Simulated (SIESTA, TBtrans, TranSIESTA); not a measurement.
# Transport through Ir(111) with the stacking steps -, part 2 of 4

Aim: how much does the transmission of Ir(111) with the stacking steps - hang on the level of theory, and what does each level cost? The current runs along the third cell vector; the first and last atoms are layers of the leads.

SIESTA 5.4.2, TranSIESTA 5.4.2 and TBtrans 5.4.2; PBE, numerical atomic orbitals (DZP), PseudoDojo norm-conserving files converted to PSML; other levels are named step by step (the session's first sound run).

So far. Step 2 (Bulk run of the lead): SIESTA lists orbital radii in bohr. The longest on the lead's atoms, 5.96 bohr, is 3.15 Å, so two such orbitals overlap up to 6.31 Å; the nearest atoms of layers two apart are 9.08 Å apart. The projectors of the pseudopotentials let the Hamiltonian reach a little farther than the overlap. Step 3 (The junction at zero bias, case PBE, DZP): The open region is not held to a fixed charge; it ends 9.3e-4 electron over neutrality, which is small.

## Step 4: T(E) at 0 V, case PBE, DZP

This step: PBE, numerical atomic orbitals (DZP), PseudoDojo norm-conserving files converted to PSML; open system by non-equilibrium Green functions (TBtrans 5.4.2).

With the Hamiltonian fixed, the transmission follows on an energy grid along the real axis; no further self-consistency is needed.

File TBT.fdf:

```
TS.Voltage 0 eV
%block TBT.k
  18 0 0 0.0
  0 18 0 0.0
  0 0 1 0.0
%endblock TBT.k
%block TBT.Contour.line
  from -1.02 eV to 1.02 eV
  delta 0.04 eV
  method mid-rule
%endblock TBT.Contour.line
TBT.T.Bulk true
TBT.DOS.Gf true
TBT.T.Eig 0
TBT.Elecs.Eta 0.0001 eV
%include DEV.fdf
```

The run is started by

```
> OMP_NUM_THREADS=1 mpirun -n 4 tbtrans TBT.fdf > dzp.tbt0.out
```

Output:

```text
[set-up: chosen lines alone; mixer, timer, moment and ruler lines and repeats of a warning are left out throughout]
                           *  WELCOME TO TBtrans  *
reinit: Reading from file TBT.fdf
reinit: System Label: DEV
tbt: Number of transport k-points = 164
tbt: Electronic temperature (reference)             =  300.0000 K
tbt: No applied bias
tbt:           >> Electrodes <<
tbt: >> Left
tbt:   Chemical shift                               =    0.000000 eV
tbt:   Electronic temperature                       =  300.000000 K
tbt:   Electrode self-energy imaginary Eta          =  0.1000E-03 eV
tbt: >> Right
tbt:   Chemical shift                               =    0.000000 eV
tbt:   Electronic temperature                       =  300.000000 K
tbt:   Electrode self-energy imaginary Eta          =  0.1000E-03 eV
ts:              >> TBtrans contour <<
 Left principal cell is perfect!
 Right principal cell is perfect!
Region (8): [A]-device
  [ 4 -- 11 ]
  [ 1 -- 3 ]
  [ 4 -- 5 ]
  [ 12 -- 14 ]
  [ 10 -- 11 ]
Region (5): [TRI] device region
tbt: [memory] sum of electrode and sparse: 7.843 MB
tbt: Estimated file size of DEV.TBT.nc: 8.592 MB
[...]
Currents (ensure entire Fermi function window):
Left -> Right, V [V] / I [A]:  0.00000     V /  0.00000     A
Left -> Right, V [V] / P [W]:  0.00000     V /  0.00000     W
```

It took 48 s on 4 MPI ranks of Arm Neoverse V2, shared host; peak memory 0.19 GiB.

This step gave:

* transmission at the Fermi level: 1.368
* open channels of the lead: 1.690
* conductance: 1.352 G₀
* conductance per area: 1.62e15 S/m²
* thermopower: -4.400 μV/K

One spin. The transmission by energy, zero at the Fermi level:

energy (eV), transmission and a bar from the least value:
```
   -1.000       0.99 #######
   -0.960       1.04 #########
   -0.880       1.08 ##########
   -0.840       1.08 ##########
   -0.800       1.07 ##########
   -0.720       1.15 #############
   -0.680       1.18 ##############
   -0.640       1.20 ###############
   -0.560       1.20 ###############
   -0.520       1.15 #############
   -0.440       1.15 #############
   -0.400       1.19 ##############
   -0.360       1.16 ##############
   -0.280       1.13 ############
   -0.240       1.14 #############
   -0.200       1.14 #############
   -0.120       1.17 ##############
   -0.080       1.28 ##################
   -0.040       1.32 ###################
    0.000       1.37 #####################
    0.040       1.38 ######################
    0.080       1.39 ######################
    0.120       1.41 #######################
    0.200       1.42 #######################
    0.240       1.42 #######################
    0.280       1.44 ########################
    0.360       1.53 ###########################
    0.400       1.55 ############################
    0.440       1.61 ##############################
    0.520       1.48 #########################
    0.560       1.41 #######################
    0.640       1.48 #########################
    0.680       1.42 #######################
    0.720       1.34 ####################
    0.800       1.19 ###############
    0.840       1.15 #############
    0.880       1.05 #########
    0.960       0.86 ##
    1.000       0.80
```

At the mean Fermi level; k in fractions of b1, b2. Transmission by k, the first 40 of 164 rows:

| k1 | k2 | weight | t |
| --- | --- | --- | --- |
| -0.4444 | 5.81e-17 | 0.006173 | 1.613 |
| -0.3889 | 3.98e-17 | 0.006173 | 0.992 |
| -0.3333 | 2.59e-17 | 0.006173 | 1.952 |
| -0.2778 | 4.51e-17 | 0.006173 | 1.973 |
| -0.2222 | 2.90e-17 | 0.006173 | 1.961 |
| -0.1667 | 1.29e-17 | 0.006173 | 1.927 |
| -0.1111 | 1.45e-17 | 0.006173 | 1.847 |
| -0.05556 | 7.26e-18 | 0.006173 | 1.685 |
| 0 | 0 | 0.003086 | 1.415 |
| 0.5 | -7.20e-17 | 0.003086 | 1.63 |
| -0.4444 | 0.05556 | 0.006173 | 1.384 |
| -0.3889 | 0.05556 | 0.006173 | 0.9413 |
| -0.3333 | 0.05556 | 0.006173 | 2.755 |
| -0.2778 | 0.05556 | 0.006173 | 1.806 |
| -0.2222 | 0.05556 | 0.006173 | 1.948 |
| -0.1667 | 0.05556 | 0.006173 | 1.932 |
| -0.1111 | 0.05556 | 0.006173 | 1.894 |
| -0.05556 | 0.05556 | 0.006173 | 1.814 |
| 0 | 0.05556 | 0.006173 | 1.685 |
| 0.05556 | 0.05556 | 0.006173 | 1.685 |
| 0.1111 | 0.05556 | 0.006173 | 1.814 |
| 0.1667 | 0.05556 | 0.006173 | 1.894 |
| 0.2222 | 0.05556 | 0.006173 | 1.932 |
| 0.2778 | 0.05556 | 0.006173 | 1.948 |
| 0.3333 | 0.05556 | 0.006173 | 1.806 |
| 0.3889 | 0.05556 | 0.006173 | 2.755 |
| 0.4444 | 0.05556 | 0.006173 | 0.9413 |
| 0.5 | 0.05556 | 0.006173 | 1.384 |
| -0.4444 | 0.1111 | 0.006173 | 0.991 |
| -0.3889 | 0.1111 | 0.006173 | 1.238 |
| -0.3333 | 0.1111 | 0.006173 | 1.157 |
| -0.2778 | 0.1111 | 0.006173 | 1.507 |
| -0.2222 | 0.1111 | 0.006173 | 1.265 |
| -0.1667 | 0.1111 | 0.006173 | 1.904 |
| -0.1111 | 0.1111 | 0.006173 | 1.909 |
| -0.05556 | 0.1111 | 0.006173 | 1.894 |
| 0 | 0.1111 | 0.006173 | 1.847 |
| 0.05556 | 0.1111 | 0.006173 | 1.814 |
| 0.1111 | 0.1111 | 0.006173 | 1.847 |
| 0.1667 | 0.1111 | 0.006173 | 1.894 |

Mulliken DOS an atom, one spin over height of the atomic layer and energy from the Fermi level.

Ten even steps from '0' (0.29 states/eV) to '9' (2.17 states/eV), each cell a mean:
```
11111111
22222222
32332223
32222323
32222233
22222222
22222112
22222111
11111111
21111122
11111111
01111011
00110000
00000000
00000000
01111001
10110111
11111111
11001111
25995211
00000000
01001000
```
Columns: height of the atomic layer (Å) from 7.82 to 23.5; rows upwards: energy from the Fermi level (eV) from -1 to 1.

One spin. Table of open channels of the lead by energy, zero at the Fermi level:

| energy (eV) | open channels of the lead |
| --- | --- |
| -1.000 | 1.54 |
| -0.920 | 1.48 |
| -0.880 | 1.50 |
| -0.800 | 1.50 |
| -0.720 | 1.54 |
| -0.640 | 1.65 |
| -0.600 | 1.63 |
| -0.520 | 1.63 |
| -0.440 | 1.52 |
| -0.360 | 1.52 |
| -0.320 | 1.47 |
| -0.240 | 1.45 |
| -0.160 | 1.45 |
| -0.120 | 1.45 |
| -0.040 | 1.58 |
| 0.000 | 1.69 |
| 0.040 | 1.69 |
| 0.120 | 1.75 |
| 0.160 | 1.87 |
| 0.240 | 1.78 |
| 0.320 | 1.71 |
| 0.360 | 1.87 |
| 0.440 | 1.99 |
| 0.520 | 2.04 |
| 0.600 | 1.97 |
| 0.640 | 2.02 |
| 0.720 | 1.91 |
| 0.800 | 1.75 |
| 0.880 | 1.56 |
| 0.920 | 1.36 |
| 1.000 | 1.16 |

One spin; device region. Density of states, device against energy, zero at the Fermi level; read off at these points:

| energy (eV) | density of states, device (states/eV) |
| --- | --- |
| -1.000 | 4.04 |
| -0.920 | 3.05 |
| -0.800 | 17.4 |
| -0.720 | 3.43 |
| -0.680 | 4.85 |
| -0.600 | 4.20 |
| -0.520 | 4.38 |
| -0.440 | 3.95 |
| -0.320 | 3.06 |
| -0.240 | 2.80 |
| -0.160 | 3.01 |
| -0.040 | 4.64 |
| 0.000 | 4.31 |
| 0.040 | 4.22 |
| 0.120 | 5.48 |
| 0.160 | 5.47 |
| 0.240 | 4.30 |
| 0.320 | 5.81 |
| 0.440 | 5.90 |
| 0.520 | 6.41 |
| 0.600 | 7.09 |
| 0.720 | 6.63 |
| 0.760 | 7.43 |
| 0.800 | 7.28 |
| 0.920 | 5.74 |
| 1.000 | 4.23 |

The conductance is 1.35 G0. By hand: With G0 = 2e²/h = 77.48 µS, G = 1.35 × 77.48 µS = 105 µS, a resistance of 9.54 kΩ a cell. Mott's formula S = −(π²k²T/3e) d ln T/dE has the factor 7.33 µV/K × eV at 300 K; T(−0.05 eV) = 1.310 and T(+0.05 eV) = 1.385 give a slope of 0.561 per eV and S ≈ -4.11 µV/K, against -4.40 from the full integral. Per area that is a resistance of 6.2e-4 Ω µm², or 0.112 fΩ m² once the contact resistance of the lead's 1.650 channels (thermal mean) is taken off.

## Step 5: The junction at zero bias, case basis SZ

This step: PBE, numerical atomic orbitals (SZ), PseudoDojo norm-conserving files converted to PSML; open system by non-equilibrium Green functions (TranSIESTA 5.4.2).

Changed here: basis SZ. A smaller basis is cheaper as a rule and a larger one more complete; the conductance shows what that is worth. The electrode was run again at this level first.

File DEV.fdf:

```
SystemLabel DEV
NumberOfAtoms 14
NumberOfSpecies 1
%block ChemicalSpeciesLabel
  1 77 Ir
%endblock ChemicalSpeciesLabel
LatticeConstant 1.0 Ang
%block LatticeVectors
  2.736503 0.000000 0.000000
  1.368252 2.369881 0.000000
  0.000000 0.000000 31.280838
%endblock LatticeVectors
AtomicCoordinatesFormat Ang
%block AtomicCoordinatesAndAtomicSpecies
  0.000000 0.000000 1.117173 1
  1.368252 0.789960 3.351518 1
  2.736503 1.579921 5.585864 1
  0.000000 0.000000 7.820209 1
  1.368252 0.789960 10.054555 1
  2.736503 1.579921 12.288900 1
  1.368252 0.789960 14.523246 1
  2.736503 1.579921 16.757592 1
  0.000000 0.000000 18.991937 1
  1.368252 0.789960 21.226283 1
  2.736503 1.579921 23.460628 1
  0.000000 0.000000 25.694974 1
  1.368252 0.789960 27.929319 1
  2.736503 1.579921 30.163665 1
%endblock AtomicCoordinatesAndAtomicSpecies
XC.Functional GGA
XC.Authors PBE
PAO.BasisSize SZ
PAO.EnergyShift 0.01 Ry
PAO.SplitNorm 0.15
Mesh.Cutoff 300 Ry
ElectronicTemperature 300 K
Spin non-polarized
MaxSCFIterations 200
SCF.MustConverge true
SCF.DM.Tolerance 0.002
SCF.H.Tolerance 0.03 eV
TS.SCF.DM.Tolerance 0.0001
TS.SCF.H.Tolerance 2.205e-04 Ry
SCF.Mixer.Method Pulay
SCF.Mixer.Weight 0.05
SCF.Mixer.History 10
WriteMullikenPop 1
%block kgrid.MonkhorstPack
  10 0 0 0.0
  0 10 0 0.0
  0 0 2 0.0
%endblock kgrid.MonkhorstPack
%block TS.Elecs
  Left
  Right
%endblock TS.Elecs
%block TS.Elec.Left
  HS ELEC.TSHS
  DM-init bulk
  chemical-potential Left
  semi-inf-direction -A3
  electrode-position 1
  bulk true
  Eta 0.0001 eV
  Out-of-core true
  tbt.Out-of-core false
%endblock TS.Elec.Left
%block TS.Elec.Right
  HS ELEC.TSHS
  DM-init bulk
  chemical-potential Right
  semi-inf-direction +A3
  electrode-position end -1
  bulk true
  Eta 0.0001 eV
  Out-of-core true
  tbt.Out-of-core false
%endblock TS.Elec.Right
%block TS.ChemPots
  Left
  Right
%endblock TS.ChemPots
%block TS.ChemPot.Left
  mu V/2
  contour.eq
    begin
      C-Left
      T-Left
    end
%endblock TS.ChemPot.Left
%block TS.Contour.C-Left
  part circle
  from -120.0 eV + V/2 to -10 kT + V/2
  points 40
  method g-legendre
%endblock TS.Contour.C-Left
%block TS.Contour.T-Left
  part tail
  from prev to inf
  points 10
  method g-fermi
%endblock TS.Contour.T-Left
%block TS.ChemPot.Right
  mu -V/2
  contour.eq
    begin
      C-Right
      T-Right
    end
%endblock TS.ChemPot.Right
%block TS.Contour.C-Right
  part circle
  from -120.0 eV - V/2 to -10 kT - V/2
  points 40
  method g-legendre
%endblock TS.Contour.C-Right
%block TS.Contour.T-Right
  part tail
  from prev to inf
  points 10
  method g-fermi
%endblock TS.Contour.T-Right
TS.Elecs.Neglect.Principal true
TS.Contours.Eq.Pole 2.5 eV
%block TS.Contours.nEq
  neq
%endblock TS.Contours.nEq
%block TS.Contour.nEq.neq
  part line
  from -|V|/2 - 5 kT to |V|/2 + 5 kT
  delta 0.02 eV
  method mid-rule
%endblock TS.Contour.nEq.neq
Diag.ParallelOverK true
SaveElectrostaticPotential true
DM.UseSaveDM true
SolutionMethod transiesta
TS.Voltage 0 eV
TS.SCF.dQ.Converge false
TS.Contours.nEq.Eta 0.005 eV
```

The run is started by

```
> OMP_NUM_THREADS=1 mpirun -n 4 siesta DEV.fdf > sz.scf0.out
```

Output:

```text
[...]
initatomlists: Number of atoms, orbitals, and projectors:     14   140   448
siesta: k-grid: Number of k-points = 116
ts: Voltage                                         =    0.0000 Volts
Attempting to read DM, EDM from TSDE file... Failed...
Attempting to read DM from file... Failed...
InitMesh: MESH = 30 x 30 x 360 = 324000
[...]
iscf     Eharris(eV)        E_KS(eV)     FreeEng(eV)     dDmax    Ef(eV) dHmax(eV)
[...]
ts-scf:   11   -50418.061272   -50418.012810   -50418.012810  0.000721  3.735617  0.037576
[...]
ts-scf:   13   -50418.007844   -50418.014701   -50418.014701  0.000109  3.735617  0.001032
ts-q:   135.773    50.773     0.227    50.773     0.227 -0.378E-03
ts-scf:   14   -50418.014651   -50418.014678   -50418.014678  0.000010  3.735617  0.000511
[...]
SCF Convergence by DM+H criterion
max |DM_out - DM_in|         :     0.0000100283
max |H_out - H_in|      (eV) :     0.0005110025
     Q(TS) - Q(dev)          :    -0.0003778941
SCF cycle converged after 14 iterations
Total charge                  [Q]  :    237.99962
Excess charge                [dQ]  : -3.77894E-04
siesta:         Total =  -43713.130032
siesta:         Fermi =       3.735617
Job completed
```

Elapsed: 24 s, on 4 MPI ranks; peak memory 0.72 GiB.

The open region is not held to a fixed charge; it ends 3.8e-4 electron under neutrality, which is small.

## Step 6: T(E) at 0 V, case basis SZ

This step: PBE, numerical atomic orbitals (SZ), PseudoDojo norm-conserving files converted to PSML; open system by non-equilibrium Green functions (TBtrans 5.4.2).

TBT.fdf is that of step 4.

The run is started by

```
> OMP_NUM_THREADS=1 mpirun -n 4 tbtrans TBT.fdf > sz.tbt0.out
```

Output:

```text
[set-up: chosen lines alone; mixer, timer, moment and ruler lines and repeats of a warning are left out throughout]
                           *  WELCOME TO TBtrans  *
reinit: Reading from file TBT.fdf
reinit: System Label: DEV
tbt: Number of transport k-points = 164
tbt: Electronic temperature (reference)             =  300.0000 K
tbt: No applied bias
tbt:           >> Electrodes <<
tbt: >> Left
tbt:   Chemical shift                               =    0.000000 eV
tbt:   Electronic temperature                       =  300.000000 K
[...]
tbt:   Electronic temperature                       =  300.000000 K
tbt:   Electrode self-energy imaginary Eta          =  0.1000E-03 eV
ts:              >> TBtrans contour <<
 Left principal cell is perfect!
 Right principal cell is perfect!
Region (8): [A]-device
  [ 4 -- 11 ]
  [ 1 -- 3 ]
  [ 4 -- 5 ]
  [ 12 -- 14 ]
  [ 10 -- 11 ]
Region (5): [TRI] device region
tbt: [memory] sum of electrode and sparse: 1.906 MB
tbt: Estimated file size of DEV.TBT.nc: 4.571 MB
[...]
Currents (ensure entire Fermi function window):
Left -> Right, V [V] / I [A]:  0.00000     V /  0.00000     A
Left -> Right, V [V] / P [W]:  0.00000     V /  0.00000     W
```

Elapsed: 9.9 s, on 4 MPI ranks; peak memory 0.18 GiB.

One spin. Table of transmission by energy, zero at the Fermi level:

| energy (eV) | transmission |
| --- | --- |
| -1.000 | 1.88 |
| -0.920 | 1.89 |
| -0.800 | 1.85 |
| -0.720 | 1.85 |
| -0.600 | 1.67 |
| -0.520 | 1.57 |
| -0.440 | 1.49 |
| -0.320 | 1.54 |
| -0.240 | 1.56 |
| -0.160 | 1.58 |
| -0.120 | 1.58 |
| -0.040 | 1.54 |
| 0.000 | 1.54 |
| 0.040 | 1.50 |
| 0.160 | 1.40 |
| 0.240 | 1.43 |
| 0.320 | 1.36 |
| 0.440 | 1.18 |
| 0.520 | 0.998 |
| 0.600 | 0.900 |
| 0.720 | 0.715 |
| 0.800 | 0.664 |
| 0.920 | 0.559 |
| 1.000 | 0.486 |

The conductance is 1.53 G0, 13 % over that of the case PBE, DZP. Per area that is a resistance of 5.5e-4 Ω µm², or 0.105 fΩ m² once the contact resistance of the lead's 1.885 channels (thermal mean) is taken off.

## Step 7: The junction at zero bias, case periodic cell

This step: PBE, numerical atomic orbitals (DZP), PseudoDojo norm-conserving files converted to PSML; periodic run of the junction (SIESTA 5.4.2).

Changed here: periodic cell. A periodic run needs no contour and no self-energies in its cycle; at zero bias it agrees with the open one where the leads screen well.

DEV.fdf: that of step 5 with these lines changed.

```diff
@@ -31,3 +31,3 @@
 XC.Authors PBE
-PAO.BasisSize SZ
+PAO.BasisSize DZP
 PAO.EnergyShift 0.01 Ry
@@ -39,6 +39,4 @@
 SCF.MustConverge true
-SCF.DM.Tolerance 0.002
-SCF.H.Tolerance 0.03 eV
-TS.SCF.DM.Tolerance 0.0001
-TS.SCF.H.Tolerance 2.205e-04 Ry
+SCF.DM.Tolerance 0.0001
+SCF.H.Tolerance 0.001 eV
 SCF.Mixer.Method Pulay
@@ -136,5 +134,3 @@
 DM.UseSaveDM true
-SolutionMethod transiesta
-TS.Voltage 0 eV
-TS.SCF.dQ.Converge false
-TS.Contours.nEq.Eta 0.005 eV
+SolutionMethod diagon
+TS.HS.Save true
```

The run is started by

```
> OMP_NUM_THREADS=1 mpirun -n 4 siesta DEV.fdf > periodic.scf0.out
```

Output:

```text
[...]
initatomlists: Number of atoms, orbitals, and projectors:     14   266   448
siesta: k-grid: Number of k-points = 116
Attempting to read DM from file... Failed...
InitMesh: MESH = 30 x 30 x 360 = 324000
[...]
iscf     Eharris(eV)        E_KS(eV)     FreeEng(eV)     dDmax    Ef(eV) dHmax(eV)
[...]
scf:   23   -43854.142010   -43854.142008   -43854.170716  0.000053 -1.302340  0.002285
   scf:   24   -43854.142008   -43854.142008   -43854.170716  0.000010 -1.302357  0.001594
   scf:   25   -43854.142010   -43854.142009   -43854.170717  0.000035 -1.302442  0.001089
   scf:   26   -43854.142011   -43854.142010   -43854.170717  0.000023 -1.302494  0.000889
[...]
SCF Convergence by DM+H criterion
max |DM_out - DM_in|         :     0.0000226349
max |H_out - H_in|      (eV) :     0.0008892835
SCF cycle converged after 26 iterations
siesta:         Total =  -43854.142010
siesta:         Fermi =      -1.302494
Job completed
```

Wall time 69 s (4 MPI ranks); peak memory 0.94 GiB.

Counted from each run's Fermi level, the end layer's on-site energies lie 0.0053 eV from those of the bulk electrode, a small step on average.

## Step 8: T(E) at 0 V, case periodic cell

This step: PBE, numerical atomic orbitals (DZP), PseudoDojo norm-conserving files converted to PSML; Hamiltonian of the periodic cell between leads' self-energies (TBtrans 5.4.2).

TBT.fdf: that of step 6 with these lines changed.

```diff
@@ -1,2 +1,3 @@
 TS.Voltage 0 eV
+TBT.HS DEV.TSHS
 %block TBT.k
```

The run is started by

```
> OMP_NUM_THREADS=1 mpirun -n 4 tbtrans TBT.fdf > periodic.tbt0.out
```

Output:

```text
[set-up: chosen lines alone; mixer, timer, moment and ruler lines and repeats of a warning are left out throughout]
                           *  WELCOME TO TBtrans  *
reinit: Reading from file TBT.fdf
reinit: System Label: DEV
tbt: Number of transport k-points = 164
tbt: Electronic temperature (reference)             =  300.0000 K
tbt: No applied bias
tbt:           >> Electrodes <<
tbt: >> Left
tbt:   Chemical shift                               =    0.000000 eV
tbt:   Electronic temperature                       =  300.000000 K
[...]
tbt:   Electronic temperature                       =  300.000000 K
tbt:   Electrode self-energy imaginary Eta          =  0.1000E-03 eV
ts:              >> TBtrans contour <<
 Left principal cell is perfect!
 Right principal cell is perfect!
Region (8): [A]-device
  [ 4 -- 11 ]
  [ 1 -- 3 ]
  [ 4 -- 5 ]
  [ 12 -- 14 ]
  [ 10 -- 11 ]
Region (5): [TRI] device region
tbt: [memory] sum of electrode and sparse: 7.843 MB
tbt: Estimated file size of DEV.TBT.nc: 8.592 MB
[...]
Currents (ensure entire Fermi function window):
Left -> Right, V [V] / I [A]:  0.00000     V /  0.00000     A
Left -> Right, V [V] / P [W]:  0.00000     V /  0.00000     W
```

Run time: 48 s. Hardware: 4 MPI ranks; peak memory 0.21 GiB.

One spin. Table of transmission by energy, zero at the Fermi level:

energy (eV), transmission and a bar from the least value:
```
   -1.000       0.99 #######
   -0.920       1.05 #########
   -0.880       1.08 ##########
   -0.800       1.07 ##########
   -0.720       1.15 #############
   -0.640       1.20 ###############
   -0.600       1.17 ##############
   -0.560       1.20 ###############
   -0.520       1.15 #############
   -0.440       1.15 #############
   -0.360       1.16 #############
   -0.320       1.12 ############
   -0.240       1.13 ############
   -0.160       1.14 ############
   -0.120       1.17 ##############
   -0.040       1.32 ###################
    0.000       1.37 #####################
    0.040       1.38 ######################
    0.120       1.41 ######################
    0.160       1.45 ########################
    0.240       1.42 #######################
    0.320       1.42 #######################
    0.360       1.53 ###########################
    0.440       1.61 ##############################
    0.520       1.49 #########################
    0.600       1.35 ####################
    0.640       1.48 #########################
    0.720       1.35 ####################
    0.800       1.20 ###############
    0.880       1.05 #########
    0.920       0.90 ####
    1.000       0.80
```

The conductance is 1.35 G0, within 0.5 % of that of the case PBE, DZP. Per area that is a resistance of 6.2e-4 Ω µm², or 0.112 fΩ m² once the contact resistance of the lead's 1.650 channels (thermal mean) is taken off.

[end of part 2 of 4]

[Logs are printed without paths, hosts, clocks, repeated set-up lines and the standing remarks that a program may print on its own settings, such as how far it seeks lower states.]

[Hosts, paths, dates, database ids (printed as entryN), source tags and the programs' standing remarks are cut or masked in the printed files.]

[The hand estimate by Mott's formula is printed only where it lies within 25 % of the full integral.]
